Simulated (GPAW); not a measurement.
# Magnetic state of 1 ML Fe on Rh(111), fcc site, 3 substrate layers from several starts, part 2 of 2

Wanted: the moments of 1 ML Fe on Rh(111), fcc site, 3 substrate layers and the energy of each order that was tried.

GPAW 26.7.0; PBE; plane waves with GPAW's PAW setups, scalar-relativistic.

So far. Step 2 (Run 1 (ferro +)): After 32 cycles the largest moment stands at 2.80 μB.

## 3. Order 2, typed as antiferro q=(0,1/2,0) +-

Another pattern of signs weighs the neighbour shells otherwise.

This order needs a doubled cell of 8 atoms. Its mesh is chosen so that both cells sample the same points.

Input file order2.py:

```python
import json
import numpy as np
from ase import Atoms
from ase.parallel import paropen, parprint
from gpaw import GPAW

atoms = Atoms(['Rh', 'Rh', 'Rh', 'Rh', 'Rh', 'Rh', 'Fe', 'Fe'],
    cell=[[2.683965, 0.0, 0.0],
         [-2.683966, 4.648764, 0.0],
         [0.0, 0.0, 20.473134]],
    scaled_positions=[[0.0, 0.0, 0.341912],
         [0.0, 0.5, 0.341912],
         [0.666667, 0.1666665, 0.448952],
         [0.666667, 0.6666665, 0.448952],
         [0.333333, 0.3333335, 0.555992],
         [0.333333, 0.8333335, 0.555992],
         [0.0, 0.0, 0.658088],
         [0.0, 0.5, 0.658088]],
    pbc=True,
    magmoms=[0.0, 0.0, 0.0, 0.0, 0.0, 0.0, 2.8, -2.8])
atoms.calc = GPAW(mode={'name': 'pw', 'ecut': 500},
    xc='PBE',
    kpts={'size': (14, 7, 1), 'gamma': True},
    occupations={'name': 'fermi-dirac', 'width': 0.05},
    convergence={'density': 1e-05, 'energy': 1e-05},
    maxiter=250,
    symmetry={'tolerance': 1e-4},
    txt='order2.txt')
e = atoms.get_potential_energy(force_consistent=True)
res = {'free_energy': e, 'energy_sigma0': atoms.get_potential_energy(), 'fermi_energy': atoms.calc.get_fermi_level()}
res['moments'] = atoms.get_magnetic_moments().tolist()
res['total'] = atoms.get_magnetic_moment()
parprint('site moments (muB):', np.round(res['moments'], 3))
parprint(f"total moment: {res['total']:.3f} muB")
parprint(f'free energy: {e:.6f} eV')
atoms.calc.write('order2.gpw')
with paropen('results.json', 'w') as f:
    json.dump(res, f)
```

Run with:

```bash
$ OMP_NUM_THREADS=1 mpirun -n 4 gpaw python order2.py > order2.log
```

Numbers of over 12 decimals in the logs are rounded to 6 here.

Output:

```text
site moments (muB): [-0.058  0.058  0.086 -0.086 -0.038  0.038  2.707 -2.707]
total moment: 0.000 muB
free energy: -58.337528 eV

--- order2.txt ---
Input parameters:
  mode=PW(ecut=500),
  convergence={'density': 1e-05, 'energy': 1e-05},
  kpts=MonkhorstPack(size=(14, 7, 1), gamma=True),
  maxiter=250,
  occupations=Occupations(name='fermi-dirac', width=0.05),
  symmetry=Symmetry(tolerance=0.0001),
  xc=XC(name='PBE')

Diagonalizing LCAO Hamiltonian
Converting LCAO to pw mode

         Fe
          Fe

           Rh

            Rh
              Rh

         Rh
          Rh

Atoms  # Å, Bohr magnetons
|   | symbol |         x |        y |         z |    initial magnetic moments |
|---|--------|-----------|----------|-----------|-----------------------------|
| 0 |     Rh |  0.000000 | 0.000000 |  7.000010 | ( 0.0000,  0.0000,  0.0000) |
| 1 |     Rh | -1.341983 | 2.324382 |  7.000010 | ( 0.0000,  0.0000,  0.0000) |
| 2 |     Rh |  1.341984 | 0.774793 |  9.191454 | ( 0.0000,  0.0000,  0.0000) |
| 3 |     Rh |  0.000001 | 3.099175 |  9.191454 | ( 0.0000,  0.0000,  0.0000) |
| 4 |     Rh | -0.000002 | 1.549589 | 11.382899 | ( 0.0000,  0.0000,  0.0000) |
| 5 |     Rh | -1.341985 | 3.873971 | 11.382899 | ( 0.0000,  0.0000,  0.0000) |
| 6 |     Fe |  0.000000 | 0.000000 | 13.473124 | ( 0.0000,  0.0000,  2.8000) |
| 7 |     Fe | -1.341983 | 2.324382 | 13.473124 | ( 0.0000,  0.0000, -2.8000) |

Unit cell  # Å
| periodic |         x |        y |         z |   lengths |     angles |
|----------|-----------|----------|-----------|-----------|------------|
|      yes |  2.683965 | 0.000000 |  0.000000 |  2.683965 |  90.000000 |
|      yes | -2.683966 | 4.648764 |  0.000000 |  5.367931 |  90.000000 |
|      yes |  0.000000 | 0.000000 | 20.473134 | 20.473134 | 120.000008 |

Number of symmetries: 1

BZ-sampling:
  Number of BZ points: 98
  Number of IBZ points: 50

  Monkhorst-Pack size: [14, 7, 1]
  Monkhorst-Pack shift: [0.035714, 0.0, 0.0]

Plane wave coefficients: 6550
Cutoff: 500.0 eV

Spin-components: 2 (collinear spins)
Bands:           68
Projectors:      48
Spin-degeneracy: 1
Datatype:        complex128

Parallelization:
  kpt:    4
  domain: 1
  band:   1

Density:
  Valence electrons: 106.0
  Components: 2
  Grid points: [ 14  28 108]
  Charge: 0.0  # |e|

Potential:
  Grid points: [ 14  28 108]

[... setups left out ...]
Reference energy: -850046.791201  # eV

eigensolver:
  PPCG
  Converge bands: occupied
  niter=2

density mixing:
  MSR1-Mixer
  Pratt-step length: 0.05
  Maximum mixing coefficient: 0.75
  Old densities: 10
  SVD Regularization: 0.005
  Good broyden scale: 1.0
  Trust region scale: 1.0
  Backstep threshold: 4.0
  History deletion threshold: 6.0
  Fourier metric: weight=20.0, sigma=0.015

occupation numbers:
  Fermi-Dirac:
    width: 0.0500  # eV

poisson solver:
  ecut: 4000.0  # eV

xc functional:
  name: PBE with 2 nearest neighbor stencil

convergence criteria:
- Maximum integral of absolute [dens]ity change: 1e-05 electrons / valence electron
- Maximum [total energy] change in last 3 cyles: 1e-05 eV / valence electron
- Maximum integral of absolute [eigenst]ate change: 4e-08 eV^2 / valence electron
maximum number of iterations: 250

SCF iterations
|iter     |      energy | eigst |  dens |  magmom |
|---------|-------------|-------|-------|---------|
|iter:   1|       0s |  -69.761871 | +0.31 |       |  +0.0000|
|iter:   2|      22s | -151.802338 | +0.01 | -0.70 |  +0.0000|
|iter:   3|      43s |  -62.215915 | -0.38 | -0.51 |  +0.0000|
|iter:   4|      64s |  -63.617117 | -0.86 | -1.05 |  +0.0000|
|iter:   5|      85s |  -60.258961 | -1.85 | -0.87 |  +0.0000|
|iter:   6|     107s |  -60.964671 | -1.82 | -1.17 |  +0.0000|
|iter:   7|     128s |  -59.165228 | -1.63 | -1.02 |  +0.0000|
|iter:   8|     149s |  -58.313663 | -1.78 | -1.26 |  +0.0000|
|iter:   9|     170s |  -58.422489 | -2.12 | -1.55 |  +0.0000|
|iter:  10|     192s |  -58.220546 | -2.76 | -1.45 |  +0.0000|
[... 12 iterations left out ...]
|iter:  23|     470s |  -58.282035c| -5.78 | -3.61 |  +0.0000|
|iter:  24|     491s |  -58.282055c| -6.42 | -3.92 |  -0.0000|
|iter:  25|     512s |  -58.282062c| -6.89 | -3.90 |  +0.0000|
|iter:  26|     534s |  -58.282061c| -6.94 | -3.95 |  -0.0001|
|iter:  27|     555s |  -58.282057c| -7.31 | -4.00 |  +0.0000|
|iter:  28|     570s |  -58.282065c| -7.50c| -4.43 |  +0.0000|
|iter:  29|     580s |  -58.282066c| -7.59c| -4.73 |  +0.0000|
|iter:  30|     590s |  -58.282065c| -7.55c| -4.82 |  +0.0000|
|iter:  31|     600s |  -58.282069c| -7.54c| -4.74 |  +0.0000|
|iter:  32|     609s |  -58.282069c| -8.26c| -5.28c|  +0.0000|

Converged in 32 steps
Energy contributions relative to reference atoms: (reference = -850046.791201)

Energy contributions:
  Kinetic:          -9.997820
  Coulomb:          -3.247035
  Zero:             -0.331608
  External:          0.000000
  Xc:              -44.650147
  Entropy:          -0.110918
  Spinorbit:         0.000000
  ----------------------------
  Free energy:     -58.337528
  Extrapolated:    -58.282069

dipole moment: (-14.595607, -25.329966, 0.059559)  # |e|*Ang

Total magnetic moment: (0.000000, 0.000000, 0.000001)

Local magnetic moments
|        x |        y |         z |
|----------|----------|-----------|
| 0.000000 | 0.000000 | -0.058255 |  # Rh   0
| 0.000000 | 0.000000 |  0.058254 |  # Rh   1
| 0.000000 | 0.000000 |  0.085922 |  # Rh   2
| 0.000000 | 0.000000 | -0.085922 |  # Rh   3
| 0.000000 | 0.000000 | -0.037670 |  # Rh   4
| 0.000000 | 0.000000 |  0.037671 |  # Rh   5
| 0.000000 | 0.000000 |  2.706864 |  # Fe   6
| 0.000000 | 0.000000 | -2.706863 |  # Fe   7

Fermi level: 1.933
Eigenvalues  # (at kpt = [0.000, 0.000, 0.000])
| band index |      eig [eV] | occ [0-1] |      eig [eV] | occ [0-1] |
|------------|---------------|-----------|---------------|-----------|
|          0 |       -45.098 |     1.000 |       -45.098 |     1.000 |
|        ... |               |           |               |           |
|         44 |         0.768 |     1.000 |         0.768 |     1.000 |
|         45 |         0.831 |     1.000 |         0.831 |     1.000 |
|         46 |         1.004 |     1.000 |         1.004 |     1.000 |
|         47 |         1.148 |     1.000 |         1.148 |     1.000 |
|         48 |         1.454 |     1.000 |         1.454 |     1.000 |
|         49 |         1.514 |     1.000 |         1.514 |     1.000 |
|         50 |         1.613 |     0.998 |         1.613 |     0.998 |
|         51 |         1.745 |     0.978 |         1.745 |     0.978 |
|         52 |         2.072 |     0.058 |         2.072 |     0.058 |
|         53 |         2.168 |     0.009 |         2.168 |     0.009 |
|         54 |         2.274 |     0.001 |         2.274 |     0.001 |
|         55 |         2.408 |     0.000 |         2.408 |     0.000 |
|         56 |         2.510 |     0.000 |         2.510 |     0.000 |
|         57 |         2.584 |     0.000 |         2.584 |     0.000 |
|         58 |         2.713 |     0.000 |         2.713 |     0.000 |
|         59 |         2.794 |     0.000 |         2.794 |     0.000 |
|        ... |               |           |               |           |
|         67 |         6.524 |     0.000 |         6.524 |     0.000 |

No gap
No difference between direct/indirect transitions
```

Elapsed: 11 min, on 4 MPI ranks of Arm Neoverse V1, shared host; peak memory 1.9 GiB; 43 min of CPU time.

Spin moment in the augmentation sphere by atom:

| atom | spin moment in the augmentation sphere (μB) |
| --- | --- |
| Rh1 | -0.06 |
| Rh2 | 0.06 |
| Rh3 | 0.09 |
| Rh4 | -0.09 |
| Rh5 | -0.04 |
| Rh6 | 0.04 |
| Fe7 | 2.71 |
| Fe8 | -2.71 |

This step gave:

| Property | Result |
| --- | --- |
| magnetization | 0 μB |
| final state | antiferromagnetic |

It lies 34.0 meV a seeded atom over the first start, and its largest moment is 2.71 μB against 2.80 μB.

## 4. Run 3 (no spin polarisation)

This run holds no moments, which gives a state to set the others against.

Input file nospin.py:

```python
import json
import numpy as np
from ase import Atoms
from ase.parallel import paropen, parprint
from gpaw import GPAW

atoms = Atoms(['Rh', 'Rh', 'Rh', 'Fe'],
    cell=[[2.683965, 0.0, 0.0],
         [-1.341983, 2.324382, 0.0],
         [0.0, 0.0, 20.473134]],
    scaled_positions=[[0.0, 0.0, 0.341912],
         [0.666667, 0.333333, 0.448952],
         [0.333333, 0.666667, 0.555992],
         [0.0, 0.0, 0.658088]],
    pbc=True)
atoms.calc = GPAW(mode={'name': 'pw', 'ecut': 500},
    xc='PBE',
    kpts={'size': (14, 14, 1), 'gamma': True},
    occupations={'name': 'fermi-dirac', 'width': 0.05},
    convergence={'density': 1e-05, 'energy': 1e-05},
    maxiter=250,
    symmetry={'tolerance': 1e-4},
    txt='nospin.txt')
e = atoms.get_potential_energy(force_consistent=True)
res = {'free_energy': e, 'energy_sigma0': atoms.get_potential_energy(), 'fermi_energy': atoms.calc.get_fermi_level()}
parprint(f'free energy: {e:.6f} eV')
atoms.calc.write('nospin.gpw')
with paropen('results.json', 'w') as f:
    json.dump(res, f)
```

Run with:

```bash
$ OMP_NUM_THREADS=1 mpirun -n 4 gpaw python nospin.py > nospin.log
```

Output:

```text
free energy: -28.604439 eV

--- nospin.txt ---
Input parameters:
  mode=PW(ecut=500),
  convergence={'density': 1e-05, 'energy': 1e-05},
  kpts=MonkhorstPack(size=(14, 14, 1), gamma=True),
  maxiter=250,
  occupations=Occupations(name='fermi-dirac', width=0.05),
  symmetry=Symmetry(tolerance=0.0001),
  xc=XC(name='PBE')

Diagonalizing LCAO Hamiltonian
Converting LCAO to pw mode

       Fe

        Rh

           Rh

[...]
|          0 |       -45.218 |     2.000 |
|        ... |               |           |
|         20 |        -0.606 |     2.000 |
|         21 |         0.446 |     2.000 |
|         22 |         0.446 |     2.000 |
|         23 |         0.529 |     2.000 |
[...]
|         32 |         2.308 |     0.000 |
|         33 |         2.755 |     0.000 |
|         34 |         6.573 |     0.000 |
|         35 |         6.951 |     0.000 |

No gap
No difference between direct/indirect transitions

[key lines of the parts left out:]
Free energy:     -28.604439
Converged in 24 steps
dipole moment: (-7.310086, -12.658165, 0.010092)  # |e|*Ang
Fermi level: 1.770
```

Run time: 30 s. Hardware: 4 MPI ranks; peak memory 0.81 GiB.

This step gave:

```
final state : non-magnetic (no spin polarisation)
```

It lies 598 meV a seeded atom over the first start.

## 5. Ranking

These are free energies at a smearing of 0.05 eV, so its entropy term is in the differences. They are divided by the number of seeded atoms, so that cells of unlike size compare. Wavevectors q in the names are fractions of the reciprocal vectors of the first run's cell.

Orders:

```csv
start,final state,typed order kept,energy over the lowest (meV a seeded atom),largest site moment (μB),net moment (μB a primitive cell),mesh matched,CPU time (s)
ferro +,ferromagnetic,yes,0,2.797,2.701,yes,318.7
"antiferro q=(0,1/2,0) +-",antiferromagnetic,yes,34.02,2.707,0,yes,2568
no spin polarisation,non-magnetic,-,598.3,0,0,yes,120.6
```

## 6. Outcome

```
lowest state found                 : ferromagnetic (typed ferro +)
largest site moment                : 2.80 μB
next state                         : antiferromagnetic, 34.0 meV a seeded atom higher
energy gained by spin polarisation : 598 meV a seeded atom
```

**Reading.** The lowest state found is ferromagnetic, reached from the start ferro +, with moments up to 2.80 μB. The next state costs 34 meV a seeded atom. Only 3 starts are shown; other collinear patterns, canted and longer-period orders are not.

[Logs and program files are shortened in this print: banners, set-up blocks, solver, clock and traceback lines can be left out without a mark of their own.]

[Logs are printed without paths, hosts, clocks, repeated set-up lines and the standing remarks that a program may print on its own settings, such as how far it seeks lower states.]

[Hosts, paths, dates, database ids (printed as entryN), source tags and the programs' standing remarks are cut or masked in the printed files.]

[Where a cell is said to come from a database of computed structures, the database is the Materials Project.]
